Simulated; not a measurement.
# Ca on Ir(111): change of the work function, part 2 of 3

Aim: the work function of Ir(111) at several coverages of Ca (fcc site), and the dipole that each adsorbate carries.

Plane-wave DFT, PBE, built-in PAW.

So far, work function, upper face (eV): step 2 (the clean slab) 5.49.

## 3. The covered slab, k-mesh 4×4×1, coverage 0.111 ML

System of this step: Ca/Ir(111). The cell holds 37 atoms: 36 Ir and 1 Ca. Its edges and angles: a = 8.146 Å, b = 8.146 Å, c = 27.499 Å, α = 90.0°, β = 90.0°, γ = 60.0°. Vacuum lies along c.

The clean slab as it ended is repeated in the plane and the adsorbate is set on one face; the cell's size fixes the coverage, and the k-mesh shrinks with it to keep the sampling density about even. Adsorbate and upper layers relax, since the dipole depends on the height.

The input, input.yaml:

```yaml
crystal:
  lattice:
    - [8.1458701194, 0.0, 0.0]
    - [4.0729350597, 7.0545304593, 0.0]
    - [0.0, 0.0, 27.4994194012]
  atoms:
    - { symbol: Ir, position: [0.0, 0.0, 0.327279637] }
    - { symbol: Ir, position: [0.1111111111, 0.1111111111, 0.4079004313] }
    - { symbol: Ir, position: [0.2222222222, 0.2222222222, 0.4884273727] }
    - { symbol: Ir, position: [0.0, 0.0, 0.5685677451] }
    - { symbol: Ir, position: [0.0, 0.3333333333, 0.327279637] }
    - { symbol: Ir, position: [0.1111111111, 0.4444444444, 0.4079004313] }
    - { symbol: Ir, position: [0.2222222222, 0.5555555556, 0.4884273727] }
    - { symbol: Ir, position: [0.0, 0.3333333333, 0.5685677451] }
    - { symbol: Ir, position: [0.0, 0.6666666667, 0.327279637] }
    - { symbol: Ir, position: [0.1111111111, 0.7777777778, 0.4079004313] }
    - { symbol: Ir, position: [0.2222222222, 0.8888888889, 0.4884273727] }
    - { symbol: Ir, position: [0.0, 0.6666666667, 0.5685677451] }
    - { symbol: Ir, position: [0.3333333333, 0.0, 0.327279637] }
    - { symbol: Ir, position: [0.4444444444, 0.1111111111, 0.4079004313] }
    - { symbol: Ir, position: [0.5555555556, 0.2222222222, 0.4884273727] }
    - { symbol: Ir, position: [0.3333333333, 0.0, 0.5685677451] }
    - { symbol: Ir, position: [0.3333333333, 0.3333333333, 0.327279637] }
    - { symbol: Ir, position: [0.4444444444, 0.4444444444, 0.4079004313] }
    - { symbol: Ir, position: [0.5555555556, 0.5555555556, 0.4884273727] }
    - { symbol: Ir, position: [0.3333333333, 0.3333333333, 0.5685677451] }
    - { symbol: Ir, position: [0.3333333333, 0.6666666667, 0.327279637] }
    - { symbol: Ir, position: [0.4444444444, 0.7777777778, 0.4079004313] }
    - { symbol: Ir, position: [0.5555555556, 0.8888888889, 0.4884273727] }
    - { symbol: Ir, position: [0.3333333333, 0.6666666667, 0.5685677451] }
    - { symbol: Ir, position: [0.6666666667, 0.0, 0.327279637] }
    - { symbol: Ir, position: [0.7777777778, 0.1111111111, 0.4079004313] }
    - { symbol: Ir, position: [0.8888888889, 0.2222222222, 0.4884273727] }
    - { symbol: Ir, position: [0.6666666667, 0.0, 0.5685677451] }
    - { symbol: Ir, position: [0.6666666667, 0.3333333333, 0.327279637] }
    - { symbol: Ir, position: [0.7777777778, 0.4444444444, 0.4079004313] }
    - { symbol: Ir, position: [0.8888888889, 0.5555555556, 0.4884273727] }
    - { symbol: Ir, position: [0.6666666667, 0.3333333333, 0.5685677451] }
    - { symbol: Ir, position: [0.6666666667, 0.6666666667, 0.327279637] }
    - { symbol: Ir, position: [0.7777777778, 0.7777777778, 0.4079004313] }
    - { symbol: Ir, position: [0.8888888889, 0.8888888889, 0.4884273727] }
    - { symbol: Ir, position: [0.6666666667, 0.6666666667, 0.5685677451] }
    - { symbol: Ca, position: [0.1111111111, 0.1111111111, 0.672720363] }
kpoints:
  mp_grid: { grid: [4, 4, 1] }
hamiltonian:
  xc: pbe
scf:
  occupations: { method: fermi_dirac, width: 0.1 }
  convergence: { dr2_threshold: 1.0e-08 }
efield:
  axis: 3
  dipole_correction: true
  ramp_position: 0.97
  ramp_width: 0.06
relax:
  f_tol: 0.02
  max_steps: 60
  constraints:
    - { sites: [0, 1, 4, 5, 8, 9, 12, 13, 16, 17, 20, 21, 24, 25, 28, 29, 32, 33] }
output:
  write_potential: true
  write_density: true
  volumetric_format: npy
```

The run is started by

```bash
dft run input.yaml --threads 4 --pin off --max-ram 16384MiB --backend cpu --events-out ev --progress --plain --runs-dir out
```

Numbers of over 12 decimals in the logs are rounded to 6 here.

Log:

```text
[...]
Crystal: 37 atoms, lattice volume = 1580.262 Å³
Basis set: ecut = 420 eV, 30889 PW (Γ), exchange–correlation on 120×120×384 points (8 copies of the dense FFT grid, shifted against one another)
Bands: 374, of which v1, the nominal top of the filled ones, is band 311 counted from 1 (310 counted from 0)
Symmetry: 6 space group operations
[...]
k-points: 4 of 16 (time reversal used)
[...]
SCF iter   1: F=—  HF=-431473.909835 eV  |F-HF|=—  |Δ(HF+E_count)|=         —  Δρ=7.21e-3  dr2=6.75e0  ethr=1.77e-3  p=0.878 e·Å  D=1.01e-1 V/Å  ΔV_dip=-2.76 eV  dr2_dipole=4.80e-1  V_vac-E_F(+/−)=2.37/5.14 eV  ⟨swp⟩=8.2  Hψ=6574  notcnv=0  defer=24
[...]
SCF iter  12: F=-431473.816348 eV  HF=-431473.816348 eV  |F-HF|=8.32e-9  |Δ(HF+E_count)|=   1.11e-7  Δρ=3.45e-7  dr2=6.29e-9  ethr=1.61e-12  p=0.998 e·Å  D=1.14e-1 V/Å  ΔV_dip=-3.14 eV  dr2_dipole=4.13e-11  V_vac-E_F(+/−)=2.37/5.51 eV  ⟨swp⟩=8.0  Hψ=11403  notcnv=0
SCF 1 converged in 12 iterations: F = -431473.816348 eV  dr2 = 6.29e-9
[...]
relax step   1: F+E_penalty+E_count = -431473.81634789 eV  Δ(F+E_penalty+E_count) = +0.000e0 eV  max|allowed force component| = 2.135e0 eV/Å  Δτ_max = 0.0000 Å  (12 SCF iters, accepted)
[...]
SCF iter  11: F=-431474.269329 eV  HF=-431474.269329 eV  |F-HF|=2.39e-9  |Δ(HF+E_count)|=   7.46e-8  Δρ=3.16e-7  dr2=3.66e-9  ethr=1.61e-12  p=1.070 e·Å  D=1.23e-1 V/Å  ΔV_dip=-3.37 eV  dr2_dipole=2.85e-12  V_vac-E_F(+/−)=2.14/5.51 eV  ⟨swp⟩=10.2  Hψ=10429  notcnv=0
SCF 2 converged in 11 iterations: F = -431474.269329 eV  dr2 = 3.66e-9
[...]
relax step   2: F+E_penalty+E_count = -431474.26932945 eV  Δ(F+E_penalty+E_count) = -4.530e-1 eV  max|allowed force component| = 1.780e0 eV/Å  Δτ_max = 0.1949 Å  (11 SCF iters, accepted)
SCF iter   1: F=—  HF=-431474.606053 eV  |F-HF|=—  |Δ(HF+E_count)|=         —  Δρ=3.69e-3  dr2=1.70e0  ethr=2.03e-3  p=1.070 e·Å  D=1.23e-1 V/Å  ΔV_dip=-3.37 eV  dr2_dipole=5.18e-1  V_vac-E_F(+/−)=2.16/5.53 eV  ⟨swp⟩=7.0  Hψ=3987  notcnv=0  defer=49
[...]
SCF iter  10: F=-431474.542396 eV  HF=-431474.542396 eV  |F-HF|=2.88e-8  |Δ(HF+E_count)|=   4.32e-8  Δρ=3.31e-7  dr2=2.22e-9  ethr=1.61e-12  p=1.046 e·Å  D=1.20e-1 V/Å  ΔV_dip=-3.29 eV  dr2_dipole=5.91e-11  V_vac-E_F(+/−)=2.22/5.51 eV  ⟨swp⟩=10.0  Hψ=10529  notcnv=0
SCF 3 converged in 10 iterations: F = -431474.542396 eV  dr2 = 2.22e-9
relax step   3: F+E_penalty+E_count = -431474.54239649 eV  Δ(F+E_penalty+E_count) = -2.731e-1 eV  max|allowed force component| = 7.067e-1 eV/Å  Δτ_max = 0.1963 Å  (10 SCF iters, accepted)
[...]
relax step   4: F+E_penalty+E_count = -431474.57410854 eV  Δ(F+E_penalty+E_count) = -3.171e-2 eV  max|allowed force component| = 5.142e-1 eV/Å  Δτ_max = 0.1948 Å  (10 SCF iters, accepted)
[...]
relax step   5: F+E_penalty+E_count = -431474.59273871 eV  Δ(F+E_penalty+E_count) = -1.863e-2 eV  max|allowed force component| = 4.147e-2 eV/Å  Δτ_max = 0.0650 Å  (9 SCF iters, accepted)
SCF iter   1: F=—  HF=-431474.589746 eV  |F-HF|=—  |Δ(HF+E_count)|=         —  Δρ=1.07e-4  dr2=8.86e-4  ethr=7.51e-7  p=0.996 e·Å  D=1.14e-1 V/Å  ΔV_dip=-3.14 eV  dr2_dipole=2.56e-4  V_vac-E_F(+/−)=2.37/5.51 eV  ⟨swp⟩=3.0  Hψ=2709  notcnv=0  defer=57
[...]
SCF iter   6: F=-431474.592902 eV  HF=-431474.592902 eV  |F-HF|=5.33e-8  |Δ(HF+E_count)|=   1.21e-7  Δρ=5.47e-7  dr2=7.63e-9  ethr=1.61e-12  p=0.999 e·Å  D=1.14e-1 V/Å  ΔV_dip=-3.14 eV  dr2_dipole=6.39e-11  V_vac-E_F(+/−)=2.36/5.51 eV  ⟨swp⟩=8.5  Hψ=11237  notcnv=0
SCF 6 converged in 6 iterations: F = -431474.592902 eV  dr2 = 7.63e-9
relax step   6: F+E_penalty+E_count = -431474.59290201 eV  Δ(F+E_penalty+E_count) = -1.633e-4 eV  max|allowed force component| = 4.325e-3 eV/Å  Δτ_max = 0.0040 Å  (6 SCF iters, accepted)
NSCF: frozen V_eff on 4 k-points
[...]
WARN: The input density's exchange-correlation potential varies sharply where the density is thin. Do not read a vacuum level from v_tot or v_xc, or from such a field of the output density. On a cell that repeats whose density bears no net charge and no dipole along the vacuum's axis use v_es (v_loc + v_h of the components); under efield.dipole_correction with no amplitude use v_es + v_field, which holds any external [...]
SCF converged after 6 iterations
Free energy (F): -431474.592902 eV
[...]
Internal energy: -431473.323081 eV  (E = F + TS)
E sigma→0 (E₀):  -431473.957992 eV
Entropy (-TS):   -1.269821 eV (-34.319 meV/atom)
Fermi energy:    5.842514 eV
Dipole field:    D = 0.114334 V/Å  (p = 0.998491 e·Å, saw-weighted, corrected)
Work function:   Φ+ = 2.3640 eV   Φ− = 5.5081 eV
[...]
--- Forces (eV/Å), atoms counted from 1 ---
  atom   1  Ir     0.01148590     0.00663139     0.15462887
  atom   2  Ir     0.00000000     0.00000000    -0.04146937
  atom   3  Ir    -0.00091767    -0.00052982     0.00171692
  atom   4  Ir    -0.00279136    -0.00161159    -0.00001149
  atom   5  Ir     0.00000000    -0.01326277     0.15462887
  atom   6  Ir     0.03451442    -0.02487481    -0.16228995
  atom   7  Ir     0.00042726    -0.00024668    -0.00049239
  atom   8  Ir    -0.00000000     0.00322319    -0.00001149
  atom   9  Ir    -0.03345100     0.01931295     0.21353760
  atom  10  Ir     0.03879943    -0.01745296    -0.16228995
  atom  11  Ir    -0.00000000     0.00105963     0.00171692
  atom  12  Ir     0.00023140    -0.00013360    -0.00090161
  atom  13  Ir    -0.01148590     0.00663139     0.15462887
  atom  14  Ir    -0.00428501     0.04232777    -0.16228995
  atom  15  Ir    -0.00000000     0.00049335    -0.00049239
  atom  16  Ir     0.00279136    -0.00161159    -0.00001149
  atom  17  Ir     0.00197491     0.00114022     0.12400395
  atom  18  Ir    -0.00000000    -0.00000000    -0.09261486
  atom  19  Ir    -0.00042726    -0.00024668    -0.00049239
  atom  20  Ir    -0.00130978    -0.00075620    -0.00053378
  atom  21  Ir     0.00000000    -0.00228043     0.12400395
  atom  22  Ir    -0.03879943    -0.01745296    -0.16228995
  atom  23  Ir    -0.00374531     0.00216236     0.00006930
  atom  24  Ir    -0.00000000     0.00151241    -0.00053378
  atom  25  Ir     0.00000000    -0.03862589     0.21353760
  atom  26  Ir     0.00428501     0.04232777    -0.16228995
  atom  27  Ir     0.00091767    -0.00052982     0.00171692
  atom  28  Ir    -0.00000000     0.00026720    -0.00090161
  atom  29  Ir    -0.00197491     0.00114022     0.12400395
  atom  30  Ir    -0.03451442    -0.02487481    -0.16228995
  atom  31  Ir    -0.00000000    -0.00432471     0.00006930
  atom  32  Ir     0.00130978    -0.00075620    -0.00053378
  atom  33  Ir     0.03345100     0.01931295     0.21353760
  atom  34  Ir    -0.00000000    -0.00000000    -0.36849788
  atom  35  Ir     0.00374531     0.00216236     0.00006930
  atom  36  Ir    -0.00023140    -0.00013360    -0.00090161
  atom  37  Ca    -0.00000000     0.00000000     0.00024199
  max |Σ_I F_I| component: 2.77e-5 eV/Å
--- Band table (eV) ---
  k-point 0: bands = [... 307 lower, 5.6000, 5.6025, 5.6025, 5.7632, 5.8156, 5.8169, 5.8169, 5.8563, ... 59 higher]
  k-point 1: bands = [... 307 lower, 5.4936, 5.7283, 5.7390, 5.8848, 5.9167, 5.9249, 5.9493, 6.0136, ... 59 higher]
  k-point 2: bands = [... 307 lower, 5.5745, 5.7430, 5.7933, 5.8831, 5.8846, 5.9471, 5.9500, 5.9571, ... 59 higher]
  k-point 3: bands = [... 307 lower, 5.6237, 5.7325, 5.8282, 5.8649, 5.9750, 6.0676, 6.1121, 6.1700, ... 59 higher]
--- Relaxed structure (6 steps of the walk, 6 accepted, 0 SCFs on fresh bases) ---
  F+E_penalty+E_count = -431474.59290201 eV   max|allowed force component| = 4.325e-3 eV/Å
  atoms:
    - { symbol: Ir, position: [1.111111328069972e-11, 1.1111113280699722e-11, 0.327279637] }
    - { symbol: Ir, position: [0.111111, 0.111111, 0.4079004313] }
    - { symbol: Ir, position: [0.221803, 0.221803, 0.488815] }
    - { symbol: Ir, position: [-0.00217394, -0.00217394, 0.569434] }
    - { symbol: Ir, position: [1.1111056519297335e-11, 0.333333, 0.327279637] }
    - { symbol: Ir, position: [0.111111, 0.444444, 0.4079004313] }
    - { symbol: Ir, position: [0.222414, 0.555460, 0.488863] }
    - { symbol: Ir, position: [-0.00217394, 0.337681, 0.569434] }
    - { symbol: Ir, position: [-2.2222279572048365e-11, 0.666667, 0.327279637] }
    - { symbol: Ir, position: [0.111111, 0.777778, 0.4079004313] }
    - { symbol: Ir, position: [0.221803, 0.889728, 0.488815] }
    - { symbol: Ir, position: [-0.000248594, 0.666791, 0.568740] }
    - { symbol: Ir, position: [0.333333, 1.1111113280699722e-11, 0.327279637] }
    - { symbol: Ir, position: [0.444444, 0.111111, 0.4079004313] }
    - { symbol: Ir, position: [0.555460, 0.222414, 0.488863] }
    - { symbol: Ir, position: [0.337681, -0.00217394, 0.569434] }
    - { symbol: Ir, position: [0.333333, 0.333333, 0.327279637] }
    - { symbol: Ir, position: [0.444444, 0.444444, 0.4079004313] }
    - { symbol: Ir, position: [0.555460, 0.555460, 0.488863] }
    - { symbol: Ir, position: [0.333465, 0.333465, 0.569315] }
    - { symbol: Ir, position: [0.333333, 0.666667, 0.327279637] }
    - { symbol: Ir, position: [0.444444, 0.777778, 0.4079004313] }
    - { symbol: Ir, position: [0.556564, 0.888385, 0.488086] }
    - { symbol: Ir, position: [0.333465, 0.666403, 0.569315] }
    - { symbol: Ir, position: [0.666667, -2.2222204306928902e-11, 0.327279637] }
    - { symbol: Ir, position: [0.777778, 0.111111, 0.4079004313] }
    - { symbol: Ir, position: [0.889728, 0.221803, 0.488815] }
    - { symbol: Ir, position: [0.666791, -0.000248594, 0.568740] }
    - { symbol: Ir, position: [0.666667, 0.333333, 0.327279637] }
    - { symbol: Ir, position: [0.777778, 0.444444, 0.4079004313] }
    - { symbol: Ir, position: [0.888385, 0.556564, 0.488086] }
    - { symbol: Ir, position: [0.666403, 0.333465, 0.569315] }
    - { symbol: Ir, position: [0.666667, 0.666667, 0.327279637] }
    - { symbol: Ir, position: [0.777778, 0.777778, 0.4079004313] }
    - { symbol: Ir, position: [0.888385, 0.888385, 0.488086] }
    - { symbol: Ir, position: [0.666791, 0.666791, 0.568740] }
    - { symbol: Ca, position: [0.111111, 0.111111, 0.653921] }
```

Wall time 15 min (4 threads of Arm Neoverse V1, shared host); peak memory 9.8 GiB; 45 min of CPU time.

Relaxation path:

```csv
step,energy less that of the first step (eV),largest force component (eV/Å)
1,0.0000,2.1350
2,-0.4530,1.7798
3,-0.7260,0.7067
4,-0.7578,0.5142
5,-0.7764,0.0415
6,-0.7766,0.0043
```

The run keeps the 6 symmetry operations that it works with, so distortions that break them were not tested.

The atoms that moved most (Å):

```csv
atom,dx,dy,dz,length
Ca37,0.000,0.000,-0.517,0.517
Ir8,0.000,0.031,0.024,0.039
Ir4,-0.027,-0.015,0.024,0.039
Ir16,0.027,-0.015,0.024,0.039
Ir32,-0.002,0.001,0.021,0.021
Ir24,0.000,-0.002,0.021,0.021
Ir20,0.002,0.001,0.021,0.021
Ir11,0.000,0.006,0.011,0.012
```

Final coordinates:

```xyz
37
Lattice="8.1459 0.0000 0.0000 4.0729 7.0545 0.0000 0.0000 0.0000 27.4994" Properties=species:S:1:pos:R:3
Ir    0.0000    0.0000    9.0000
Ir    1.3576    0.7838   11.2170
Ir    2.7102    1.5647   13.4421
Ir   -0.0266   -0.0153   15.6591
Ir    1.3576    2.3515    9.0000
Ir    2.7153    3.1353   11.2170
Ir    4.0741    3.9185   13.4435
Ir    1.3576    2.3822   15.6591
Ir    2.7153    4.7030    9.0000
Ir    4.0729    5.4869   11.2170
Ir    5.4306    6.2766   13.4421
Ir    2.7138    4.7039   15.6400
Ir    2.7153    0.0000    9.0000
Ir    4.0729    0.7838   11.2170
Ir    5.4306    1.5690   13.4435
Ir    2.7419   -0.0153   15.6591
Ir    4.0729    2.3515    9.0000
Ir    5.4306    3.1353   11.2170
Ir    6.7871    3.9185   13.4435
Ir    4.0745    2.3524   15.6558
Ir    5.4306    4.7030    9.0000
Ir    6.7882    5.4869   11.2170
Ir    8.1520    6.2671   13.4221
Ir    5.4306    4.7012   15.6558
Ir    5.4306    0.0000    9.0000
Ir    6.7882    0.7838   11.2170
Ir    8.1510    1.5647   13.4421
Ir    5.4306   -0.0018   15.6400
Ir    6.7882    2.3515    9.0000
Ir    8.1459    3.1353   11.2170
Ir    9.5035    3.9263   13.4221
Ir    6.7866    2.3524   15.6558
Ir    8.1459    4.7030    9.0000
Ir    9.5035    5.4869   11.2170
Ir   10.8550    6.2671   13.4221
Ir    8.1474    4.7039   15.6400
Ca    1.3576    0.7838   17.9824
```

This step gave:

* energy at zero smearing: -431473.9580 eV
* work function, upper face: 2.364 eV
* work function, lower face: 5.508 eV
* dipole along the normal: 0.9985 e·Å
* step between the vacuum levels: -3.144 eV

Running mean over 2.217 Å of the planar mean; the ramp of the sawtooth is left out. The electron's electrostatic potential energy less the Fermi level by z:

z (Å), electron's electrostatic potential energy less the Fermi level (eV) and a bar from the least value:
```
        4        5.5 ##############################
        5        5.5 ##############################
        6        5.4 ##############################
        7        4.3 ############################
        8       -5.5 #############
        9      -12.7 #
       10      -13.3 
       11      -13.5 
       12      -13.5 
       13      -13.5 
       14      -13.5 
       15      -13.2 
       16      -11.9 ###
       17       -2.5 #################
       18        1.8 ########################
       19        1.8 ########################
       20        2.3 #########################
       21        2.4 #########################
       22        2.4 #########################
       23        2.4 #########################
       24        2.4 #########################
```

The relaxation took 6 steps and lowered the energy by 0.78 eV; the largest force on the free atoms ends at 0.0043 eV/Å.

The covered face has 2.36 eV, -3.12 eV against the clean one; the bare back face has moved by +0.01 eV, a measure of how thin the slab is.

(Continued in part 3 of 3.)

[Logs are printed without paths, hosts, clocks, repeated set-up lines and the standing remarks that a program may print on its own settings, such as how far it seeks lower states.]

[Hosts, paths, dates, database ids (printed as entryN), source tags and the programs' standing remarks are cut or masked in the printed files.]

[Maps of the electrostatic potential energy from the program leave out the sawtooth potential of an applied field or a dipole correction, so their vacuum need not be flat; planar profiles and work functions include it.]
